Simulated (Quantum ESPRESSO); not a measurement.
# Carriers in K3SeF (invented, antiperovskite type), part 3 of 5

Aim: where do the bands of K3SeF (invented, antiperovskite type) have their extrema, how heavy are electrons and holes, and what Seebeck coefficient follows?

Quantum ESPRESSO 7.5; DFT PBE, scalar-relativistic, plane waves, GBRV ultrasoft pseudopotentials.

So far, gap on the ground-state mesh (eV): step 2 (a first look on a coarse mesh) 1.70; step 3 (relaxing cell and atoms, occupations fixed, SCF threshold …) 1.90. The relaxed cell has a = 6.173 Å (conventional setting).

## (4) Ground state

The self-consistent density of the unstrained cell, on which its band runs build.

scf.in reads:

```
&CONTROL
  calculation = 'scf'
  prefix      = 'x'
  outdir      = './tmp'
  pseudo_dir  = './pseudo'
  tprnfor     = .true.
  tstress     = .true.
/
&SYSTEM
  ibrav       = 0
  nat         = 5
  ntyp        = 3
  ecutwfc     = 45.0
  ecutrho     = 270.0
  occupations = 'fixed'
  nbnd        = 22
/
&ELECTRONS
  conv_thr         = 1.0d-12
  mixing_beta      = 0.7
  electron_maxstep = 100
/
ATOMIC_SPECIES
 F      18.9984  F.upf
 Se     78.9710  Se.upf
 K      39.0983  K.upf
CELL_PARAMETERS angstrom
     6.172543068    0.000000000    0.000000000
     0.000000000    6.172543068    0.000000000
     0.000000000    0.000000000    6.172543068
ATOMIC_POSITIONS crystal
 F      0.000000000   0.000000000   0.000000000
 Se     0.500000000   0.500000000   0.500000000
 K      0.500000000   0.500000000   0.000000000
 K      0.500000000   0.000000000   0.500000000
 K      0.000000000   0.500000000   0.500000000
K_POINTS automatic
 4 4 4 0 0 0
```

On the command line:

```
OMP_NUM_THREADS=1 mpirun -n 4 pw.x -nk 4 -in scf.in > scf.out
```

Output:

```text
[banner, memory and clock lines left out]
Program PWSCF v.7.5

     Message from routine setup:
     using ibrav=0 with symmetry is DISCOURAGED, use correct ibrav instead

     G-vector sticks info

     bravais-lattice index     =            0
     lattice parameter (alat)  =      11.6644  a.u.
     unit-cell volume          =    1587.0441 (a.u.)^3
     number of atoms/cell      =            5
     number of atomic types    =            3
     number of electrons       =        40.00
     number of Kohn-Sham states=           22
     kinetic-energy cutoff     =      45.0000  Ry
     charge density cutoff     =     270.0000  Ry
     scf convergence threshold =      1.0E-12
     mixing beta               =       0.7000
     number of iterations used =            8  plain     mixing
     Exchange-correlation=  SLA  PW   PBX  PBC
                           (   1   4   3   4   0   0   0)

     celldm(1)=  11.664416  celldm(2)=   0.000000  celldm(3)=   0.000000
     celldm(4)=   0.000000  celldm(5)=   0.000000  celldm(6)=   0.000000

     crystal axes: (cart. coord. in units of alat)
               a(1) = (   1.000000   0.000000   0.000000 )
               a(2) = (   0.000000   1.000000   0.000000 )
               a(3) = (   0.000000   0.000000   1.000000 )

     reciprocal axes: (cart. coord. in units 2 pi/alat)
               b(1) = (  1.000000  0.000000  0.000000 )
               b(2) = (  0.000000  1.000000  0.000000 )
               b(3) = (  0.000000  0.000000  1.000000 )

     PseudoPot. # 1 for F  read from file:
     ./pseudo/F.upf
     Pseudo is Ultrasoft, Zval =  7.0
     Using radial grid of  799 points,  4 beta functions with:
                l(1) =   0
                l(2) =   0
                l(3) =   1
                l(4) =   1
     Q(r) pseudized with  8 coefficients,  rinner =    0.950   0.950   0.950

     PseudoPot. # 2 for Se read from file:
     ./pseudo/Se.upf
     Pseudo is Ultrasoft + core correction, Zval =  6.0
     Using radial grid of  877 points,  6 beta functions with:
                l(1) =   0
                l(2) =   0
                l(3) =   1
                l(4) =   1
                l(5) =   2
                l(6) =   2
     Q(r) pseudized with  8 coefficients,  rinner =    1.300   1.300   1.300
                                                       1.300   1.300

     PseudoPot. # 3 for K  read from file:
     ./pseudo/K.upf
     Pseudo is Ultrasoft + core correction, Zval =  9.0
     Using radial grid of  841 points,  6 beta functions with:
                l(1) =   0
                l(2) =   0
                l(3) =   1
                l(4) =   1
                l(5) =   2
                l(6) =   2
     Q(r) pseudized with  6 coefficients,  rinner =    1.500   1.500   1.500
                                                       1.500   1.500

     atomic species   valence    mass     pseudopotential
     F                 7.00    18.99840     F ( 1.00)
     Se                6.00    78.97100     Se( 1.00)
     K                 9.00    39.09830     K ( 1.00)

     48 Sym. Ops., with inversion, found

   Cartesian axes

     site n.     atom                  positions (alat units)
         1        F      tau(   1) = (   0.0000000   0.0000000   0.0000000  )
         2        Se     tau(   2) = (   0.5000000   0.5000000   0.5000000  )
         3        K      tau(   3) = (   0.5000000   0.5000000   0.0000000  )
         4        K      tau(   4) = (   0.5000000   0.0000000   0.5000000  )
         5        K      tau(   5) = (   0.0000000   0.5000000   0.5000000  )

     number of k points=    10
                       cart. coord. in units 2pi/alat
        k(    1) = (   0.0000000   0.0000000   0.0000000), wk =   0.0312500
        k(    2) = (   0.0000000   0.0000000   0.2500000), wk =   0.1875000
        k(    3) = (   0.0000000   0.0000000  -0.5000000), wk =   0.0937500
        k(    4) = (   0.0000000   0.2500000   0.2500000), wk =   0.3750000
        k(    5) = (   0.0000000   0.2500000  -0.5000000), wk =   0.3750000
        k(    6) = (   0.0000000  -0.5000000  -0.5000000), wk =   0.0937500
        k(    7) = (   0.2500000   0.2500000   0.2500000), wk =   0.2500000
        k(    8) = (   0.2500000   0.2500000  -0.5000000), wk =   0.3750000
        k(    9) = (   0.2500000  -0.5000000  -0.5000000), wk =   0.1875000
        k(   10) = (  -0.5000000  -0.5000000  -0.5000000), wk =   0.0312500

     Dense  grid:   119009 G-vectors     FFT dimensions: (  64,  64,  64)

     Smooth grid:    64589 G-vectors     FFT dimensions: (  50,  50,  50)

     Initial potential from superposition of free atoms

     starting charge      38.4897, renormalised to      40.0000
     Starting wfcs are   32 randomized atomic wfcs

     per-process dynamical memory:    86.0 Mb

     Self-consistent Calculation

     iteration #  1     ecut=    45.00 Ry     beta= 0.70
     Davidson diagonalization with overlap
     ethr =  1.00E-02,  avg # of iterations =  2.2

     total energy              =    -263.17001209 Ry
     estimated scf accuracy    <       0.71053019 Ry

     iteration #  2     ecut=    45.00 Ry     beta= 0.70
     Davidson diagonalization with overlap
     ethr =  1.78E-03,  avg # of iterations =  4.6

     total energy              =    -263.38543882 Ry
     estimated scf accuracy    <       0.47562282 Ry

     iteration #  3     ecut=    45.00 Ry     beta= 0.70
     Davidson diagonalization with overlap
     ethr =  1.19E-03,  avg # of iterations =  2.4

     total energy              =    -263.47759445 Ry
     estimated scf accuracy    <       0.03803788 Ry

     iteration #  4     ecut=    45.00 Ry     beta= 0.70
     Davidson diagonalization with overlap
     ethr =  9.51E-05,  avg # of iterations =  6.4

     total energy              =    -263.50443830 Ry
     estimated scf accuracy    <       0.02090972 Ry

     iteration #  5     ecut=    45.00 Ry     beta= 0.70
     Davidson diagonalization with overlap
     ethr =  5.23E-05,  avg # of iterations =  2.0

     total energy              =    -263.50649598 Ry
     estimated scf accuracy    <       0.00285324 Ry

     iteration #  6     ecut=    45.00 Ry     beta= 0.70
     Davidson diagonalization with overlap
     ethr =  7.13E-06,  avg # of iterations =  6.1

     total energy              =    -263.50819836 Ry
     estimated scf accuracy    <       0.00141699 Ry

     iteration #  7     ecut=    45.00 Ry     beta= 0.70
     Davidson diagonalization with overlap
     ethr =  3.54E-06,  avg # of iterations =  2.0

     total energy              =    -263.50808576 Ry
     estimated scf accuracy    <       0.00043003 Ry

[...]
iteration #  9     ecut=    45.00 Ry     beta= 0.70
     Davidson diagonalization with overlap
     ethr =  1.11E-07,  avg # of iterations =  5.2

     total energy              =    -263.50828935 Ry
     estimated scf accuracy    <       0.00003227 Ry

     iteration # 10     ecut=    45.00 Ry     beta= 0.70
     Davidson diagonalization with overlap
     ethr =  8.07E-08,  avg # of iterations =  2.6

     total energy              =    -263.50829738 Ry
     estimated scf accuracy    <       0.00000039 Ry

     iteration # 11     ecut=    45.00 Ry     beta= 0.70
     Davidson diagonalization with overlap
     c_bands:  5 eigenvalues not converged
     c_bands:  1 eigenvalues not converged
     ethr =  9.83E-10,  avg # of iterations = 20.2

     total energy              =    -263.50830208 Ry
     estimated scf accuracy    <       0.00000148 Ry

     iteration # 12     ecut=    45.00 Ry     beta= 0.70
     Davidson diagonalization with overlap
     ethr =  9.83E-10,  avg # of iterations =  2.0

     total energy              =    -263.50830166 Ry
     estimated scf accuracy    <       0.00000092 Ry

     iteration # 13     ecut=    45.00 Ry     beta= 0.70
     Davidson diagonalization with overlap
     ethr =  9.83E-10,  avg # of iterations =  4.3

     total energy              =    -263.50830186 Ry
     estimated scf accuracy    <          2.6E-09 Ry

     iteration # 14     ecut=    45.00 Ry     beta= 0.70
     Davidson diagonalization with overlap
     c_bands:  5 eigenvalues not converged
     ethr =  6.43E-12,  avg # of iterations = 20.7

     total energy              =    -263.50830187 Ry
     estimated scf accuracy    <          2.3E-10 Ry

     iteration # 15     ecut=    45.00 Ry     beta= 0.70
     Davidson diagonalization with overlap
     ethr =  5.80E-13,  avg # of iterations = 10.8

     total energy              =    -263.50830187 Ry
     estimated scf accuracy    <          4.1E-10 Ry

     iteration # 16     ecut=    45.00 Ry     beta= 0.70
     Davidson diagonalization with overlap
     ethr =  5.80E-13,  avg # of iterations =  2.0

     total energy              =    -263.50830187 Ry
     estimated scf accuracy    <          2.1E-10 Ry

     iteration # 17     ecut=    45.00 Ry     beta= 0.70
     Davidson diagonalization with overlap
     ethr =  5.36E-13,  avg # of iterations =  2.0

     total energy              =    -263.50830187 Ry
     estimated scf accuracy    <          6.7E-11 Ry

     iteration # 18     ecut=    45.00 Ry     beta= 0.70
     Davidson diagonalization with overlap
     ethr =  1.66E-13,  avg # of iterations =  4.8

     total energy              =    -263.50830187 Ry
     estimated scf accuracy    <          3.3E-12 Ry

     iteration # 19     ecut=    45.00 Ry     beta= 0.70
     Davidson diagonalization with overlap
     ethr =  1.00E-13,  avg # of iterations =  2.7

     total energy              =    -263.50830187 Ry
     estimated scf accuracy    <          6.1E-12 Ry

     iteration # 20     ecut=    45.00 Ry     beta= 0.70
     Davidson diagonalization with overlap
     ethr =  1.00E-13,  avg # of iterations =  1.0

     total energy              =    -263.50830187 Ry
     estimated scf accuracy    <          1.9E-12 Ry

     iteration # 21     ecut=    45.00 Ry     beta= 0.70
     Davidson diagonalization with overlap
     ethr =  1.00E-13,  avg # of iterations =  1.0

     total energy              =    -263.50830187 Ry
     estimated scf accuracy    <          3.6E-12 Ry

     iteration # 22     ecut=    45.00 Ry     beta= 0.70
     Davidson diagonalization with overlap
     ethr =  1.00E-13,  avg # of iterations =  1.0

     total energy              =    -263.50830187 Ry
     estimated scf accuracy    <          1.3E-12 Ry

     iteration # 23     ecut=    45.00 Ry     beta= 0.70
     Davidson diagonalization with overlap
     ethr =  1.00E-13,  avg # of iterations =  1.0

     End of self-consistent calculation

          k = 0.0000 0.0000 0.0000 (  8217 PWs)   bands (ev):

   -29.5131 -29.5011 -29.5011 -18.4084 -13.0837 -13.0837 -13.0837 -13.0504
   -13.0504 -13.0504 -12.9047 -12.9047 -12.9047  -9.9263  -0.1125  -0.1125
    -0.1125   0.3151   0.3151   0.3151   2.2173   4.7729

          k = 0.0000 0.0000 0.2500 (  8121 PWs)   bands (ev):

   -29.5115 -29.5026 -29.5011 -18.4084 -13.0782 -13.0772 -13.0772 -13.0527
   -13.0527 -13.0509 -12.9452 -12.9084 -12.9084  -9.8414  -0.1596  -0.1053
    -0.1053  -0.0464   0.2781   0.2781   2.6332   4.5315

          k = 0.0000 0.0000-0.5000 (  8008 PWs)   bands (ev):

   -29.5091 -29.5050 -29.5011 -18.4084 -13.0677 -13.0676 -13.0676 -13.0578
   -13.0578 -13.0511 -12.9894 -12.9124 -12.9124  -9.7566  -0.3955  -0.1542
    -0.0967  -0.0967   0.2405   0.2405   3.4145   3.7074

          k = 0.0000 0.2500 0.2500 (  8118 PWs)   bands (ev):

   -29.5102 -29.5031 -29.5020 -18.4084 -13.0899 -13.0714 -13.0659 -13.0625
   -13.0541 -13.0384 -13.0042 -12.9127 -12.8837  -9.7599  -0.2208  -0.1635
    -0.1013  -0.0687   0.0259   0.2464   2.9978   4.7216

          k = 0.0000 0.2500-0.5000 (  8098 PWs)   bands (ev):

   -29.5079 -29.5050 -29.5023 -18.4084 -13.0869 -13.0777 -13.0630 -13.0595
   -13.0579 -13.0453 -13.0307 -12.9172 -12.8755  -9.6780  -0.4406  -0.2425
    -0.0967  -0.0777  -0.0086   0.2146   3.7924   3.8666

          k = 0.0000-0.5000-0.5000 (  8068 PWs)   bands (ev):

   -29.5051 -29.5050 -29.5050 -18.4084 -13.1095 -13.0976 -13.0595 -13.0595
   -13.0578 -13.0578 -13.0199 -12.9223 -12.8572  -9.5988  -0.4794  -0.4794
    -0.0966  -0.0652  -0.0652   0.1892   4.1770   4.5927

          k = 0.2500 0.2500 0.2500 (  8069 PWs)   bands (ev):

   -29.5090 -29.5031 -29.5031 -18.4084 -13.1064 -13.0777 -13.0777 -13.0557
   -13.0437 -13.0437 -13.0351 -12.8855 -12.8855  -9.6811  -0.2158  -0.1947
    -0.1947  -0.0352  -0.0228  -0.0228   3.3282   4.8536

          k = 0.2500 0.2500-0.5000 (  8068 PWs)   bands (ev):

   -29.5070 -29.5050 -29.5031 -18.4084 -13.1282 -13.0883 -13.0842 -13.0752
   -13.0415 -13.0331 -13.0292 -12.8875 -12.8718  -9.6019  -0.4543  -0.2492
    -0.1300  -0.1097  -0.0796  -0.0198   4.0373   4.1375

          k = 0.2500-0.5000-0.5000 (  8096 PWs)   bands (ev):

   -29.5050 -29.5050 -29.5050 -18.4083 -13.1719 -13.0977 -13.0863 -13.0863
   -13.0312 -13.0312 -13.0199 -12.8829 -12.8572  -9.5250  -0.4689  -0.4689
    -0.1554  -0.1095  -0.0935  -0.0935   4.3829   4.7078

          k =-0.5000-0.5000-0.5000 (  8144 PWs)   bands (ev):

   -29.5050 -29.5050 -29.5050 -18.4083 -13.2201 -13.0977 -13.0977 -13.0977
   -13.0200 -13.0200 -13.0200 -12.8572 -12.8572  -9.4503  -0.4578  -0.4578
    -0.4578  -0.1221  -0.1221  -0.1221   4.9020   4.9020

     highest occupied, lowest unoccupied level (ev):     0.3151    2.2173

!    total energy              =    -263.50830187 Ry
     estimated scf accuracy    <          6.1E-13 Ry

     The total energy is the sum of the following terms:
     one-electron contribution =    -149.67328976 Ry
     hartree contribution      =      83.88579954 Ry
     xc contribution           =     -66.34887849 Ry
     ewald contribution        =    -131.37193316 Ry

     convergence has been achieved in  23 iterations

     Forces acting on atoms (cartesian axes, Ry/au):

     atom    1 type  1   force =     0.00000000    0.00000000    0.00000000
     atom    2 type  2   force =     0.00000000    0.00000000    0.00000000
     atom    3 type  3   force =     0.00000000    0.00000000    0.00000000
     atom    4 type  3   force =     0.00000000    0.00000000    0.00000000
     atom    5 type  3   force =     0.00000000    0.00000000    0.00000000

     Total force =     0.000000     Total SCF correction =     0.000000

     Computing stress (Cartesian axis) and pressure

          total   stress  (Ry/bohr**3)                   (kbar)     P=       -1.27
  -0.00000863   0.00000000   0.00000000           -1.27        0.00        0.00
   0.00000000  -0.00000863   0.00000000            0.00       -1.27        0.00
   0.00000000   0.00000000  -0.00000863            0.00        0.00       -1.27

     XML data file, charge density, pseudopotentials, collected wavefunctions
```

The job ended after 30 s (4 MPI ranks of AMD EPYC 9R14 (Zen 4), shared host; peak memory 0.24 GiB).

At this level the gap is 1.90 eV on the k-mesh of the self-consistent run, which can miss the band edges.

(Part 3 of 5 ends here.)

[Launcher and loader lines and one remark on files are left out of these logs.]

[Logs are printed without paths, hosts, clocks, repeated set-up lines and the standing remarks that a program may print on its own settings, such as how far it seeks lower states.]

[Hosts, paths, dates, database ids (printed as entryN), source tags and the programs' standing remarks are cut or masked in the printed files.]
